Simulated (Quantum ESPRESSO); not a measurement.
# Band extrema and thermoelectric coefficients of Sr2SeO (invented, started as alpha-NaFeO2), part 5 of 7

How do electrons and holes move in Sr2SeO (invented, started as alpha-NaFeO2)? Find the band edges, their curvature and the transport coefficients against doping.

Quantum ESPRESSO 7.5; DFT PBEsol, scalar-relativistic, plane waves, GBRV ultrasoft pseudopotentials.

So far, gap on the ground-state mesh (eV): step 2 (a first look on a coarse mesh) 1.99; step 3 (relaxation) 1.81. The relaxed cell has a = 3.965, c = 19.930 Å (conventional setting).

**6. Bands along a path**

Eigenvalues along a path through the zone show the dispersion between the points of the mesh.

A path through the symmetry points, for the eye.

Contents of bands.in:

```
 &control
  verbosity = 'high'
    calculation='bands',
    prefix='x',
    outdir='./tmp',
    pseudo_dir='./pseudo',
 /
 &system
  nbnd = 26
    ibrav=0,
    nat=4,
    ntyp=3,
    ecutwfc=45.0,
    ecutrho=270.0,
    occupations='fixed',
 /
 &electrons
  diago_full_acc = .true.
  diago_thr_init = 1.0d-9
    conv_thr=1.0d-12,
    mixing_beta=0.7,
    electron_maxstep=100,
 /
ATOMIC_SPECIES
 O      15.9990  O.upf
 Se     78.9710  Se.upf
 Sr     87.6200  Sr.upf
CELL_PARAMETERS angstrom
     1.982431184    1.144557177    6.643391645
    -1.982431184    1.144557177    6.643391645
     0.000000000   -2.289114355    6.643391645
ATOMIC_POSITIONS crystal
 O      0.000000000   0.000000000   0.000000000
 Se     0.500000000   0.500000000   0.500000000
 Sr     0.263458745   0.263458745   0.263458745
 Sr     0.736541255   0.736541255   0.736541255
K_POINTS crystal
 59
   0.000000000  0.000000000  0.000000000 1
   0.062500000  0.062500000  0.062500000 1
   0.125000000  0.125000000  0.125000000 1
   0.187500000  0.187500000  0.187500000 1
   0.250000000  0.250000000  0.250000000 1
   0.312500000  0.312500000  0.312500000 1
   0.375000000  0.375000000  0.375000000 1
   0.437500000  0.437500000  0.437500000 1
      [... 51 more points cut here ...]
```

Launch:

```sh
OMP_NUM_THREADS=1 mpirun -n 4 pw.x -nk 4 -in bands.in > bands.out
```

The log of the run:

```text
[banner, memory and clock lines left out]
Program PWSCF v.7.5

     Atomic positions and unit cell read from directory:
     ./tmp/x.save/

     Message from routine setup:
     using ibrav=0 with symmetry is DISCOURAGED, use correct ibrav instead

     G-vector sticks info

     bravais-lattice index     =            0
     lattice parameter (alat)  =      13.2786  a.u.
     unit-cell volume          =     610.3421 (a.u.)^3
     number of atoms/cell      =            4
     number of atomic types    =            3
     number of electrons       =        32.00
     number of Kohn-Sham states=           26
     kinetic-energy cutoff     =      45.0000  Ry
     charge density cutoff     =     270.0000  Ry
     Exchange-correlation= SLA  PW   PSX  PSC
                           (   1   4  10   8   0   0   0)

     celldm(1)=  13.278563  celldm(2)=   0.000000  celldm(3)=   0.000000
     celldm(4)=   0.000000  celldm(5)=   0.000000  celldm(6)=   0.000000

     crystal axes: (cart. coord. in units of alat)
               a(1) = (   0.282128   0.162887   0.945448 )
               a(2) = (  -0.282128   0.162887   0.945448 )
               a(3) = (   0.000000  -0.325773   0.945448 )

     reciprocal axes: (cart. coord. in units 2 pi/alat)
               b(1) = (  1.772246  1.023207  0.352567 )
               b(2) = ( -1.772246  1.023207  0.352567 )
               b(3) = (  0.000000 -2.046414  0.352567 )

     PseudoPot. # 1 for O  read from file:
     ./pseudo/O.upf
     Pseudo is Ultrasoft + core correction, Zval =  6.0
     Using radial grid of  737 points,  5 beta functions with:
                l(1) =   0
                l(2) =   0
                l(3) =   1
                l(4) =   1
                l(5) =   2
     Q(r) pseudized with  8 coefficients,  rinner =    0.900   0.900   0.900
                                                       0.900   0.900

     PseudoPot. # 2 for Se read from file:
     ./pseudo/Se.upf
     Pseudo is Ultrasoft + core correction, Zval =  6.0
     Using radial grid of  877 points,  6 beta functions with:
                l(1) =   0
                l(2) =   0
                l(3) =   1
                l(4) =   1
                l(5) =   2
                l(6) =   2
     Q(r) pseudized with  8 coefficients,  rinner =    1.300   1.300   1.300
                                                       1.300   1.300

     PseudoPot. # 3 for Sr read from file:
     ./pseudo/Sr.upf
     Pseudo is Ultrasoft + core correction, Zval = 10.0
     Using radial grid of  883 points,  6 beta functions with:
                l(1) =   0
                l(2) =   0
                l(3) =   1
                l(4) =   1
                l(5) =   2
                l(6) =   2
     Q(r) pseudized with  6 coefficients,  rinner =    1.400   1.400   1.400
                                                       1.400   1.400

     atomic species   valence    mass     pseudopotential
     O                 6.00    15.99900     O ( 1.00)
     Se                6.00    78.97100     Se( 1.00)
     Sr               10.00    87.62000     Sr( 1.00)

     12 Sym. Ops., with inversion, found

   Cartesian axes

     site n.     atom                  positions (alat units)
         1        O      tau(   1) = (   0.0000000   0.0000000   0.0000000  )
         2        Se     tau(   2) = (   0.0000000  -0.0000000   1.4181720  )
         3        Sr     tau(   3) = (   0.0000000  -0.0000000   0.7472596  )
         4        Sr     tau(   4) = (   0.0000000  -0.0000000   2.0890843  )

   Crystallographic axes

     site n.     atom                  positions (cryst. coord.)
         1        O      tau(   1) = (  0.0000000  0.0000000  0.0000000  )
         2        Se     tau(   2) = (  0.5000000  0.5000000  0.5000000  )
         3        Sr     tau(   3) = (  0.2634587  0.2634587  0.2634587  )
         4        Sr     tau(   4) = (  0.7365413  0.7365413  0.7365413  )

     number of k points=    59
                       cart. coord. in units 2pi/alat
        k(    1) = (   0.0000000   0.0000000   0.0000000), wk =   0.0338983
        k(    2) = (   0.0000000   0.0000000   0.0661062), wk =   0.0338983
        k(    3) = (   0.0000000   0.0000000   0.1322125), wk =   0.0338983
        k(    4) = (  -0.0000000   0.0000000   0.1983187), wk =   0.0338983
        k(    5) = (   0.0000000   0.0000000   0.2644249), wk =   0.0338983
        k(    6) = (   0.0000000  -0.0000000   0.3305311), wk =   0.0338983
        [...]

                       cryst. coord.
        k(    1) = (   0.0000000   0.0000000   0.0000000), wk =   0.0338983
        k(    2) = (   0.0625000   0.0625000   0.0625000), wk =   0.0338983
        k(    3) = (   0.1250000   0.1250000   0.1250000), wk =   0.0338983
        k(    4) = (   0.1875000   0.1875000   0.1875000), wk =   0.0338983
        k(    5) = (   0.2500000   0.2500000   0.2500000), wk =   0.0338983
        k(    6) = (   0.3125000   0.3125000   0.3125000), wk =   0.0338983
        [...]

     Dense  grid:    45689 G-vectors     FFT dimensions: (  72,  72,  72)

     Smooth grid:    24773 G-vectors     FFT dimensions: (  60,  60,  60)

     Dynamical RAM for                 wfc:       1.23 MB

     Dynamical RAM for     wfc (w. buffer):       1.23 MB

     Dynamical RAM for           str. fact:       2.09 MB

     Dynamical RAM for           local pot:       0.00 MB

     Dynamical RAM for          nlocal pot:       3.18 MB

     Dynamical RAM for                qrad:       3.96 MB

     Dynamical RAM for          rho,v,vnew:      10.63 MB

     Dynamical RAM for           G-vectors:       2.80 MB

     Dynamical RAM for          h,s,v(r/c):       0.12 MB

     Dynamical RAM for          <psi|beta>:       0.03 MB

     Dynamical RAM for                 psi:       2.47 MB

     Dynamical RAM for                hpsi:       2.47 MB

     Dynamical RAM for                spsi:       2.47 MB

     Dynamical RAM for      wfcinit/wfcrot:       2.48 MB

     Dynamical RAM for           addusdens:      33.29 MB

     Check: negative core charge=   -0.000001

     The potential is recalculated from file :
     ./tmp/x.save/charge-density

     negative rho (up, down):  1.318E-01 0.000E+00
     Starting wfcs are   34 randomized atomic wfcs

     Band Structure Calculation
     Davidson diagonalization with overlap

     Computing kpt #:     1  of    15 on this pool

     Computing kpt #:     2  of    15 on this pool

     Computing kpt #:     3  of    15 on this pool

     Computing kpt #:     4  of    15 on this pool

     Computing kpt #:     5  of    15 on this pool

     Computing kpt #:     6  of    15 on this pool

     Computing kpt #:     7  of    15 on this pool

     Computing kpt #:     8  of    15 on this pool

     Computing kpt #:     9  of    15 on this pool

     Computing kpt #:    10  of    15 on this pool

     Computing kpt #:    11  of    15 on this pool

     Computing kpt #:    12  of    15 on this pool

     Computing kpt #:    13  of    15 on this pool

     Computing kpt #:    14  of    15 on this pool

     Computing kpt #:    15  of    15 on this pool

     ethr =  1.00E-09,  avg # of iterations = 37.6

     End of band structure calculation

          k = 0.0000 0.0000 0.0000 (  3057 PWs)   bands (ev):

   -26.1909 -26.1146  -9.4008  -8.1253  -8.1253  -8.0685  -8.0470  -8.0470
    -7.5693  -3.5981   4.4007   5.5095   5.5095   6.7953   7.6591   7.6591
     9.9214  11.8139  11.8139  11.8175  12.6276  13.2504  13.2504  13.7750
    14.4667  14.4667

          k = 0.0000 0.0000 0.0661 (  3060 PWs)   bands (ev):

   -26.1907 -26.1148  -9.3978  -8.1252  -8.1252  -8.0808  -8.0471  -8.0471
    -7.5602  -3.5972   4.4149   5.5128   5.5128   6.7486   7.6504   7.6504
     9.9735  11.7738  11.8292  11.8292  12.6765  13.2715  13.2715  13.7542
    14.4275  14.4275

          k = 0.0000 0.0000 0.1322 (  3039 PWs)   bands (ev):

   -26.1901 -26.1154  -9.3890  -8.1250  -8.1250  -8.1143  -8.0474  -8.0474
    -7.5362  -3.5947   4.4573   5.5223   5.5223   6.6191   7.6257   7.6257
    10.1175  11.6751  11.8748  11.8748  12.7890  13.3316  13.3316  13.6943
    14.3178  14.3178

          k =-0.0000 0.0000 0.1983 (  3042 PWs)   bands (ev):

   -26.1893 -26.1163  -9.3753  -8.1605  -8.1246  -8.1246  -8.0477  -8.0477
    -7.5046  -3.5910   4.5277   5.5367   5.5367   6.4302   7.5888   7.5888
    10.3224  11.5722  11.9493  11.9493  12.9107  13.4196  13.4196  13.6014
    14.1614  14.1614

     [... levels at further points cut ...]
          k = 0.0000 0.0000 0.0000 (  3057 PWs)   bands (ev):

   -26.1909 -26.1146  -9.4008  -8.1253  -8.1253  -8.0685  -8.0470  -8.0470
    -7.5693  -3.5981   4.4007   5.5095   5.5095   6.7953   7.6591   7.6591
     9.9214  11.8139  11.8139  11.8175  12.6276  13.2504  13.2504  13.7750
    14.4667  14.4667

     XML data file, pseudopotentials, collected wavefunctions
```

Run time: 36 s. Hardware: 4 MPI ranks of Arm Neoverse V2, shared host; peak memory 0.11 GiB.

The electronic bands at the labelled points (eV, zero at the Fermi or highest occupied level of the dense run; v1 is the highest filled band, c1 the lowest empty one):

| point | v4 | v3 | v2 | v1 | c1 | c2 | c3 | c4 |
| --- | --- | --- | --- | --- | --- | --- | --- | --- |
| Γ | -2.15 | -0.86 | 0.00 | 0.00 | 2.26 | 4.16 | 4.16 | 4.16 |
| halfway | -2.10 | -1.45 | -0.11 | -0.11 | 2.89 | 3.85 | 4.39 | 4.39 |
| T | -2.06 | -2.06 | -0.23 | -0.23 | 3.21 | 4.20 | 4.84 | 4.84 |
| halfway | -2.02 | -1.32 | -1.31 | -0.72 | 2.83 | 3.65 | 4.24 | 5.35 |
| H2 | -1.89 | -1.69 | -1.66 | -1.62 | 3.42 | 4.34 | 4.67 | 5.85 |
| jump to H0 | -1.89 | -1.69 | -1.66 | -1.62 | 3.42 | 4.34 | 4.67 | 5.85 |
| halfway | -2.00 | -1.81 | -1.53 | -1.24 | 3.51 | 3.81 | 4.90 | 5.53 |
| L | -1.96 | -1.81 | -1.69 | -0.71 | 3.03 | 3.31 | 4.82 | 6.14 |
| halfway | -2.04 | -1.59 | -1.23 | -0.42 | 3.22 | 3.47 | 4.59 | 5.20 |
| Γ | -2.15 | -0.86 | 0.00 | 0.00 | 2.26 | 4.16 | 4.16 | 4.16 |
| halfway | -1.96 | -1.67 | -1.43 | -0.72 | 3.59 | 3.68 | 4.70 | 4.85 |
| S0 | -1.87 | -1.74 | -1.65 | -1.60 | 3.49 | 4.38 | 4.66 | 5.74 |
| jump to S2 | -1.87 | -1.74 | -1.65 | -1.60 | 3.49 | 4.38 | 4.66 | 5.74 |
| halfway | -1.90 | -1.84 | -1.35 | -1.21 | 2.42 | 4.77 | 4.97 | 6.23 |
| F | -1.98 | -1.87 | -1.18 | -0.60 | 1.77 | 5.07 | 5.16 | 5.77 |
| halfway | -2.00 | -1.63 | -1.41 | -0.50 | 3.02 | 4.09 | 4.46 | 5.15 |
| Γ | -2.15 | -0.86 | 0.00 | 0.00 | 2.26 | 4.16 | 4.16 | 4.16 |

The path shows an indirect gap of 1.77 eV (valence top at Γ, conduction bottom at F). The least direct gap is 2.26 eV.

[end of part 5 of 7]

[Launcher and loader lines and one remark on files are left out of these logs.]

[Logs are printed without paths, hosts, clocks, repeated set-up lines and the standing remarks that a program may print on its own settings, such as how far it seeks lower states.]

[Hosts, paths, dates, database ids (printed as entryN), source tags and the programs' standing remarks are cut or masked in the printed files.]
